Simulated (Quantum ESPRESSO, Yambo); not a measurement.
# A GW chain in Yambo: MoSeS (2H monolayer (Janus)), part 2 of 2

Wanted: ground state, empty states, screening and self-energy for MoSeS (2H monolayer (Janus)).

Quantum ESPRESSO 7.5 and Yambo 5.3.0; PBE and many-body steps on it, plane waves. Known limits of the many-body steps: not at the basis limit; no spin-orbit coupling.

So far. Step 2 (Ground state): The gap is indirect, with the least direct gap 0.006 eV higher. Step 3 (Empty states on the mesh, 6×6×1 mesh, 90 bands): On this mesh the gap is 1.560 eV.

## 4. Conversion and set-up

This step: Yambo 5.3.0; conversion and set-up on PBE, plane waves, norm-conserving pseudopotentials.

The states are converted to the many-body program's format and the q mesh is built.

Launch:

```bash
$ (cd o/x.save; p2y > p2y.log; mv SAVE ../..); yambo > setup.log
```

Log:

```text
 Yambo, version 5.3.0

 [02] CORE Variables Setup
 =========================

  [02.01] Unit cells
  ==================

  Cell kind             :  HCP
  Atoms in the cell     :  Mo  S  Se
  number of Mo atoms    :  1
  number of S  atoms    :  1
  number of Se atoms    :  1

  List of atomic masses
  Mass of Mo    :  95.95000
  Mass of S     :  32.06000
  Mass of Se    :  78.97100

  List of atomic coordinates    : [cc]
  Mo1       : -0.62223E-09   3.5481       15.229      order 1
  S1       :   3.07278   1.77407  18.11682  order 2
  Se1       :   3.07278   1.77407  12.00716  order 3

  Alat factors          :   6.14557   5.32222  30.23562 [a.u.]
  Direct lattice volume :  988.9475 [a.u.]
  Direct lattice vectors:  A[ 1 ]  A[ 2 ]  A[ 3 ]
   A[ 1 ]:   1.0000      0.10652E-09   0.0000      [iru]
    6.1456      0.56692E-09   0.0000      [cc]
   A[ 2 ]: -0.500000  1.000000  0.000000  [iru]
  -3.072783  5.322216  0.000000  [cc]
   A[ 3 ]:  0.000000  0.000000  1.000000  [iru]
    0.00000   0.00000  30.23562  [cc]

  Recip. lattice volume :  0.250822 [a.u.]
  Recip. lattice vectors:  B[ 1 ]  B[ 2 ]  B[ 3 ]
   B[ 1 ]:  1.000000  0.500000  0.000000  [iku]
   1.022393  0.590279 -0.000000  [cc]
   B[ 2 ]: -0.10652E-09   1.0000       0.0000      [iku]
  -0.10890E-09   1.1806       0.0000      [cc]
   B[ 3 ]:  0.000000  0.000000  1.000000  [iku]
   0.000000 -0.000000  0.207807  [cc]

  [02.02] Symmetries
  ==================

  Inversion symmetry    : yes
  Spatial inversion     : no
  Inversion index       :   7
  K-space Time-reversal : yes
  Magnetic symmetries   : no
  Time-reversal derived K-space symmetries:   7  12
  Group table correct   : yes
  Symmetries units      :  [cc]

   [S  1]:   1.0000     -0.97749E-26   0.0000     -0.10553E-15   1.0000       0.0000       0.0000       0.0000       1.0000
   [S  2]: -0.500000  0.866025  0.000000 -0.866025 -0.500000  0.000000  0.000000  0.000000  1.000000
   [S  3]: -0.500000 -0.866025  0.000000  0.866025 -0.500000  0.000000  0.000000  0.000000  1.000000
   [S  4]:  -1.0000     -0.18450E-09   0.0000     -0.17753E-09   1.0000       0.0000       0.0000       0.0000       1.0000
   [S  5]:  0.500000  0.866025  0.000000  0.866025 -0.500000  0.000000  0.000000  0.000000  1.000000
   [S  6]:  0.500000 -0.866025  0.000000 -0.866025 -0.500000  0.000000  0.000000  0.000000  1.000000
   [S* 7]:  -1.0000      0.97749E-26  -0.0000      0.10553E-15  -1.0000      -0.0000      -0.0000      -0.0000      -1.0000
   [S* 8]:  0.500000 -0.866025 -0.000000  0.866025  0.500000 -0.000000 -0.000000 -0.000000 -1.000000
   [S* 9]:  0.500000  0.866025 -0.000000 -0.866025  0.500000 -0.000000 -0.000000 -0.000000 -1.000000
   [S*10]:   1.0000      0.18450E-09  -0.0000      0.17753E-09  -1.0000      -0.0000      -0.0000      -0.0000      -1.0000
   [S*11]: -0.500000 -0.866025 -0.000000 -0.866025  0.500000 -0.000000 -0.000000 -0.000000 -1.000000
[...]
K/Q-points units:
  rlu = crystal or reduced units; cc = cartesian coordinates; iku = interal k-units

  K [1]          [rlu]:  0.000000  0.000000  0.000000
         WF components:  17583
  K [2]          [rlu]: -0.73080E-26  0.16667       0.0000
         WF components:  17639
  K [3]          [rlu]: -0.14616E-25  0.33333       0.0000
         WF components:  17715
  K [4]          [rlu]:  0.17642E-25 -0.50000       0.0000
         WF components:  17688
  K [5]          [rlu]:  0.166667  0.166667  0.000000
         WF components:  17726
  K [6]          [rlu]:  0.166667  0.333333  0.000000
         WF components:  17745
  K [7]          [rlu]:  0.333333  0.333333  0.000000
         WF components:  17754

  [02.05] Energies & Occupations
  ==============================

  [X] === General ===
  [X] Electronic Temperature                        :  0.000000  0.000000 [eV K]
  [X] Bosonic    Temperature                        :  0.000000  0.000000 [eV K]
  [X] Finite Temperature mode                       : no
  [X] El. density                                   :  0.30025E+24 [cm-3]
  [X] Fermi Level                                   :  1.149715 [eV]

  [X] === Gaps and Widths ===
  [X] Conduction Band Min                           :  1.559725 [eV]
  [X] Valence Band Max                              :  0.000000 [eV]
  [X] Filled Bands                                  :  22
  [X] Empty Bands                                   :   23   90
  [X] Direct Gap                                    :  1.565663 [eV]
  [X] Direct Gap localized at k                     :   7
  [X] Indirect Gap                                  :  1.559725 [eV]
  [X] Indirect Gap between kpts                     :   1   7
  [X] Last valence band width                       :  0.883112 [eV]
  [X] 1st conduction band width                     :  1.241595 [eV]

  E @ K [1]:  [eV]
  -207.7329 -147.2341 -147.2341 -147.1775  -60.8450  -47.4289  -47.4289  -47.3793
[...]
occ @ K [1]
[...]
E @ K [2]:  [eV]
[...]
occ @ K [2]
[...]
E @ K [3]:  [eV]
[...]
occ @ K [3]
[...]
E @ K [4]:  [eV]
[...]
occ @ K [4]
[...]
E @ K [5]:  [eV]
[...]
occ @ K [5]
[...]
E @ K [6]:  [eV]
[...]
occ @ K [6]
[...]
E @ K [7]:  [eV]
[...]
occ @ K [7]
[...]
0.000000  0.000000  0.000000  0.000000  0.000000  0.000000  0.000000  0.000000
   0.000000  0.000000  0.000000  0.000000  0.000000  0.000000  0.000000  0.000000

 [03] Transferred momenta grid and indexing
 ==========================================

 IBZ Q-points                                      :   7
 BZ  Q-points                                      :   36

 K/Q-points units:
 rlu = crystal or reduced units; cc = cartesian coordinates; iku = interal k-units

 Q [1]          [rlu]:  0.000000  0.000000  0.000000
 Q [2]          [rlu]: -0.20310E-16  0.16667       0.0000
 Q [3]          [rlu]: -0.40620E-16  0.33333       0.0000
 Q [4]          [rlu]:  0.60929E-16 -0.50000       0.0000
 Q [5]          [rlu]:  0.166667  0.166667  0.000000
 Q [6]          [rlu]:  0.166667  0.333333  0.000000
 Q [7]          [rlu]:  0.333333  0.333333  0.000000

  [03.01] X indexes
  =================

   [03.01.01] Sigma indexes
   ========================

 [06] Game Over & Game summary
```

## 5. Screening and self-energy, 6×6×1 mesh, 90 bands, screening to 108.8 eV

Now the one-shot GW correction: screening in the RPA, then the self-energy of the levels asked for.

This step: G0W0 on PBE, plane waves, norm-conserving pseudopotentials.

Input file gw1.in:

```
HF_and_locXC
gw0
dyson
ppa
em1d
rim_cut
rim_w
RandQpts= 3000000
RandGvec= 100 RL
CUTGeo= "slab z"
RandGvecW= 9 RL
EXXRLvcs= 104 Ry
VXCRLvcs= 416 Ry
Chimod= "HARTREE"
% BndsRnXp
 1 | 90 |
%
NGsBlkXp= 8 Ry
% LongDrXp
 1 | 1 | 0 |
%
% GbndRnge
 1 | 90 |
%
DysSolver= "n"
ExtendOut
PPAPntXp= 27.21138 eV
% QPkrange
 1 | 1 | 21 | 24 |
 7 | 7 | 21 | 24 |
%
```

Launch:

```bash
$ OMP_NUM_THREADS=2 mpirun -n 4 yambo -F gw1.in -J gw1 -C gw1 > gw1.log
```

Log:

```text
 Yambo, version 5.3.0

 [02] CORE Variables Setup
 =========================

  [... cell, symmetries and grids as in the set-up ...]

  [02.05] Energies & Occupations
  ==============================

  [X] === General ===
  [X] Electronic Temperature                        :  0.000000  0.000000 [eV K]
  [X] Bosonic    Temperature                        :  0.000000  0.000000 [eV K]
  [X] Finite Temperature mode                       : no
  [X] El. density                                   :  0.30025E+24 [cm-3]
  [X] Fermi Level                                   :  1.149715 [eV]

  [X] === Gaps and Widths ===
  [X] Conduction Band Min                           :  1.559725 [eV]
  [X] Valence Band Max                              :  0.000000 [eV]
  [X] Filled Bands                                  :  22
  [X] Empty Bands                                   :   23   90
  [X] Direct Gap                                    :  1.565663 [eV]
  [X] Direct Gap localized at k                     :   7
  [X] Indirect Gap                                  :  1.559725 [eV]
  [X] Indirect Gap between kpts                     :   1   7
  [X] Last valence band width                       :  0.883112 [eV]
  [X] 1st conduction band width                     :  1.241595 [eV]

 [03] Transferred momenta grid and indexing
 ==========================================

 IBZ Q-points                                      :   7
 BZ  Q-points                                      :   36

 K/Q-points units:
 rlu = crystal or reduced units; cc = cartesian coordinates; iku = interal k-units

 Q [1]          [rlu]:  0.000000  0.000000  0.000000
 Q [2]          [rlu]: -0.20310E-16  0.16667       0.0000
 Q [3]          [rlu]: -0.40620E-16  0.33333       0.0000
 Q [4]          [rlu]:  0.60929E-16 -0.50000       0.0000
 Q [5]          [rlu]:  0.166667  0.166667  0.000000
 Q [6]          [rlu]:  0.166667  0.333333  0.000000
 Q [7]          [rlu]:  0.333333  0.333333  0.000000

 [04] Coloumb potential Random Integration (RIM)
 ===============================================

 Performing RIM of v_slab

  [04.01] RIM initialization
  ==========================

  * Diagonal components only detected *

  8 x (sBL volume)        :  0.055738 [a.u.]
  sBZ random points       :  3000000
  Points outside the sBZ  :  24000829
  RL volume               :  0.250822 [a.u.]
  Integrated volume       :  0.250814 [a.u.]

  [04.02] RIM integrals
  =====================

  Gamma point sphere radius             :  0.046200 [a.u.]
  Points outside the sphere             :  2398884
  [Int_sBZ(q=0) 1/q^2]*(Vol_sBZ)^(-1/3) =:  7.607163
                                 should be <:  7.795600

  Summary of Coulomb integrals for non-metallic bands |Q|[au] RIM/Bare

  Q [1] 0.100000E-4 0.975828 * Q [2] 0.196760 1.060921
  Q [5] 0.340798 1.039767 * Q [3] 0.393519 1.031952
  Q [6] 0.520577 1.019675 * Q [4] 0.590279 1.015606
  Q [7] 0.681596 1.011626
  Non-periodic chartesian directions : none
  Optical renormalization            :  30.23562 [au]
  Polarizability dimension           : length

 [05] Coloumb potential CutOffslab
 =================================

 Cut directionsZ
 Slab Cutoff:Z
 Symmetry test passed : yes

 [06] Dipoles
 ============

  [06.01] Setup: observables and procedures
  =========================================

  [WARNING] [x,Vnl] slows the Dipoles computation. To neglect it rename the ns.kb_pp file

 [07] Dynamic Dielectric Matrix (PPA)
 ====================================

 [WR./gw1//ndb.pp]---------------------------------------------------------------
  Brillouin Zone Q/K grids (IBZ/BZ)                :    7   36    7   36
  RL vectors                                       :  21345 [WF]
  Coulomb cutoff potential                         : slab z
  Electronic Temperature                           :  0.000000 [K]
  Bosonic    Temperature                           :  0.000000 [K]
  PPA    diel. fun.  energies                      : Perdew, Burke & Ernzerhof(X)+Perdew, Burke & Ernzerhof(C)
  wavefunctions                                    : Perdew, Burke & Ernzerhof(X)+Perdew, Burke & Ernzerhof(C)
  Global Gauge                                     : length
  X matrix size                                    :   393
  X band range                                     :    1   90
  X e/h energy range                               : -1.000000 -1.000000 [eV]
  X Time ordering                                  : R
  X Hxc Kernel                                     : HARTREE
  X Drude frequency                                :  0.000000  0.000000
  X poles                                          :  100.0000 [o/o]
  RL vectors in the sum                            :  21345
  [r,Vnl] included                                 : yes
  Field direction                                  :  0.707107E-5  0.707107E-5   0.00000
  BZ energy Double Grid                            : no
  BZ energy DbGd points                            : 0
  BZ Q point size factor                           : -1.000000
  X Optical Averaged directions                    : none

 [08] Local Exchange-Correlation + Non-Local Fock
 ================================================

 [VXC] Plane waves :  141473
 [EXS] Plane waves :  17607

 QP @ state[ 1 ] K range:  1  1
 QP @ state[ 1 ] b range:  21  24
 QP @ state[ 2 ] K range:   7   7
 QP @ state[ 2 ] b range:  21  24

 [xc] Functional : Perdew, Burke & Ernzerhof(X)+Perdew, Burke & Ernzerhof(C)
 [xc] LIBXC used to calculate xc functional
  PP Number of Atomic Species                      :  3
  NLCC RL compoments                               :  141473
  PP Number of Atomic Species                      :  3
  NLCC RL compoments                               :  141473

 [xc] E_xc :  -35.40891 [Ha]
      E_xc :  -70.81782 [Ry]

  Local XC kind (lXC) : Perdew, Burke & Ernzerhof(X)+Perdew, Burke & Ernzerhof(C)
  Non-Local XC kind (nlXC) : Hartree-Fock

  Corrections @ K [1] :  [eV]
 <21|nlXC|21> = -18.02005 -0.51940E-17 <21|lXC|21> = -16.63566  0.18882E-15
 <22|nlXC|22> = -16.25639  0.49559E-17 <22|lXC|22> = -15.27093  0.000000
 <23|nlXC|23> = -11.36152  0.25794E-17 <23|lXC|23> = -15.76191  0.56645E-15
 <24|nlXC|24> = -11.36152  0.26207E-18 <24|lXC|24> = -15.76191  0.000000

  Corrections @ K [7] :  [eV]
 <21|nlXC|21> = -17.84260  0.14195E-16 <21|lXC|21> = -14.94058  0.000000
 <22|nlXC|22> = -16.80310 -0.24268E-17 <22|lXC|22> = -16.37047  0.000000
 <23|nlXC|23> = -13.43369 -0.10206E-17 <23|lXC|23> = -17.55881  0.000000
 <24|nlXC|24> = -10.74410  0.36819E-17 <24|lXC|24> = -15.54066  0.000000

  [08.01] Hartree-Fock occupations report
  =======================================

  [Hartree-Fock] === General ===
  [Hartree-Fock] Electronic Temperature             :  0.000000  0.000000 [eV K]
  [Hartree-Fock] Bosonic    Temperature             :  0.000000  0.000000 [eV K]
  [Hartree-Fock] Finite Temperature mode            : no
  [Hartree-Fock] El. density                        :  0.30025E+24 [cm-3]
  [Hartree-Fock] Fermi Level                        :  1.149715 [eV]

  [Hartree-Fock] === Gaps and Widths ===
  [Hartree-Fock] Conduction Band Min                :  1.733087 [eV]
  [Hartree-Fock] Valence Band Max                   : -0.241155 [eV]
  [Hartree-Fock] Filled Bands                       :  22
  [Hartree-Fock] Empty Bands                        :   23   90
  [Hartree-Fock] Direct Gap                         :  2.322816 [eV]
  [Hartree-Fock] Direct Gap localized at k          :   5
  [Hartree-Fock] Indirect Gap                       :  1.974241 [eV]
  [Hartree-Fock] Indirect Gap between kpts          :   2   5
  [Hartree-Fock] Last valence band width            :  0.744302 [eV]
  [Hartree-Fock] 1st conduction band width          :  5.468616 [eV]

 [09] Dyson equation: Newton solver
 ==================================

  [09.01] RIM-W interpolation
  ===========================

  [WARNING] RIM-W works only for 2D semiconductors with slab cutoff
  Found compatible q grid: 2D
  q_min[ 1 ]:  0.16667      0.17559E-11   0.0000     [rlu]
   0.166667  0.083333  0.000000 [iku]
  q_min[ 2 ]:  0.20310E-16  0.16667       0.0000     [rlu]
  -0.17753E-10  0.16667       0.0000     [iku]
  G-vectors :   9
  G-vectors loaded:   63
  Number of interpolated frequencies:  2

  Evaluating coefficients q = 0
  Evaluating coefficients q = 0

  [09.02] RIM-W integrals
  =======================

  8 x (sBL volume)        :  0.055738 [a.u.]
  sBZ random points       :  3000000
  Points outside the sBZ  :  24000829
  RL volume               :  0.250822 [a.u.]
  Integrated volume       :  0.250814 [a.u.]

  [09.03] RIM integrals
  =====================

  Comparison between head Wc = W - v averages: < Wc > [au] RIM-W/RIM

   < -Wc [Q = 1] > 0.426258E-1 0.648265E-4 * < -Wc [Q = 2] > 0.005439 0.005232
   < -Wc [Q = 3] > 0.949291E-3 0.930496E-3 * < -Wc [Q = 4] > 0.320036E-3 0.316630E-3
   < -Wc [Q = 5] > 0.001384 0.001349 * < -Wc [Q = 6] > 0.452576E-3 0.447397E-3
   < -Wc [Q = 7] > 0.215496E-3 0.214039E-3

  Comparison between head Wc = W - v averages: < Wc > [au] RIM-W/RIM

   < -Wc [G = 1,G`=0] > 0.426258E-1 0.648265E-4 * < -Wc [G = 2,G`=0] >-0.002814 0.000000
   < -Wc [G = 3,G`=0] >-0.002814 0.000000 * < -Wc [G = 4,G`=0] > 0.221478E-4  0.00000
   < -Wc [G = 5,G`=0] > 0.221459E-4  0.00000 * < -Wc [G = 6,G`=0] > 0.175508E-3  0.00000
   < -Wc [G = 7,G`=0] > 0.175509E-3  0.00000 * < -Wc [G = 8,G`=0] >-0.338396E-4  0.00000
   < -Wc [G = 9,G`=0] >-0.338391E-4  0.00000

 [10] G0W0 (W PPA)
 =================

 [  GW  ] Bands range     :    1   90
 [GW/PPA] G damping       :  0.100000 [eV]

 QP @ state[ 1 ] K range:  1  1
 QP @ state[ 1 ] b range:  21  24
 QP @ state[ 2 ] K range:   7   7
 QP @ state[ 2 ] b range:  21  24

  Sc/G bands                                       :    1   90
  Sc/G damping                                     :  0.100000 ev
  Sc bands terminator                              : no
  Sx RL components                                 :  17607

  QP @ state[ 1 ] K range                          :  1  1
  QP @ state[ 1 ] b range                          :  21  24
  QP @ state[ 2 ] K range                          :   7   7
  QP @ state[ 2 ] b range                          :  21  24
  GF energies kind                                 : Perdew, Burke & Ernzerhof(X)+Perdew, Burke & Ernzerhof(C)
  GF WF`s kind                                     : Perdew, Burke & Ernzerhof(X)+Perdew, Burke & Ernzerhof(C)
  Xs energies kind                                 : Perdew, Burke & Ernzerhof(X)+Perdew, Burke & Ernzerhof(C)
  Xs WF`s kind                                     : Perdew, Burke & Ernzerhof(X)+Perdew, Burke & Ernzerhof(C)

 [14] Game Over & Game summary
```

This step gave:

```
G0W0 gap on the points computed              : 2.431 eV
starting gap on the mesh                     : 1.560 eV
k of the valence top                         : 0.3333, 0.3333, 0
k of the conduction bottom                   : 0.3333, 0.3333, 0
least direct G0W0 gap on the computed points : 2.431 eV
Z at the valence top                         : 0.7376
Z at the conduction bottom                   : 0.7319
```

The gap on the mesh goes from 1.56 eV to 2.43 eV, a correction of +0.87 eV.

Limits: finite bands, cutoff and mesh; no spin-orbit coupling. v1 is the top filled band, c1 the lowest empty one. Levels before and after the correction, in eV, zero at the valence-band top of each column:

|  | conduction bottom | valence top |
| --- | --- | --- |
| Kohn-Sham | 1.56 | 0.00 |
| G0W0 | 2.43 | 0.00 |

|  | level | energy (eV) |
| --- | --- | --- |
| Kohn-Sham | (0.333 0.333 0) v2 | -2.089 |
| Kohn-Sham | (0.333 0.333 0) v1 | -0.006 |
| Kohn-Sham | (0.333 0.333 0) c1 | 1.560 |
| Kohn-Sham | (0.333 0.333 0) c2 | 2.838 |
| G0W0 | (0.333 0.333 0) v2 | -2.567 |
| G0W0 | (0.333 0.333 0) v1 | 0.000 |
| G0W0 | (0.333 0.333 0) c1 | 2.431 |
| G0W0 | (0.333 0.333 0) c2 | 3.621 |

## 6. Where the time went

Times are wall times on the hardware named with each run, good to a factor of about two.

| step | time | memory (GiB) |
| --- | --- | --- |
| ground state | 25 s | 1.4 |
| empty states on the mesh | 12 s | 1.1 |

## 7. What came out

| Item | Value |
| --- | --- |
| PBE gap | 1.56 eV, indirect (only 6 meV under the direct gap) |
| G0W0 gap on the mesh | 2.43 eV |
| GW settings | 6×6×1 mesh, 90 bands, screening to 108.8 eV, Godby-Needs plasmon pole |
| known limits | not at the basis limit; no spin-orbit coupling |

In words: G0W0 moves the gap on the mesh from 1.56 eV to 2.43 eV (+0.87 eV), with Z of 0.74 and 0.73 at the edges. Only 2 of the mesh's irreducible points were corrected, so a valley elsewhere could overtake. The dearest step here is «screening and self-energy». Against experiment, by G0W0@PBE: the direct gap of 2.43 eV lies +0.68 eV from the measured 1.755 eV (exciton, 77 K, on SiO2/Si, 2021). An exciton line or allowed optical edge lies below the quasiparticle gap by the binding energy; a forbidden edge can push the onset above it. The computed sheet is free-standing; a substrate or cover screens it further and lowers both gap and binding, while the exciton line moves little. The calculation has static nuclei and no excitons; a measured gap holds zero-point and thermal motion, which mostly lowers it. Bands and cutoff are finite, so the gap is not at the basis limit. The miss can reach some tenths of an eV and take either sign; the mesh is an error of its own. In the G0W0 run levels were corrected at 2 k points alone, so a gap called «on the mesh» is the least over those, and an edge elsewhere would be missed. The many-body steps are scalar-relativistic: spin-orbit coupling is not in them.

[Paths, hosts, dates, memory and timing lines, banners, echoed tables and standing remarks are left out of the program output.]

[Logs are printed without paths, hosts, clocks, repeated set-up lines and the standing remarks that a program may print on its own settings, such as how far it seeks lower states.]

[Runs of the session that timed out or met a known fault of the program may be left out.]

[Hosts, paths, dates, database ids (printed as entryN), source tags and the programs' standing remarks are cut or masked in the printed files.]
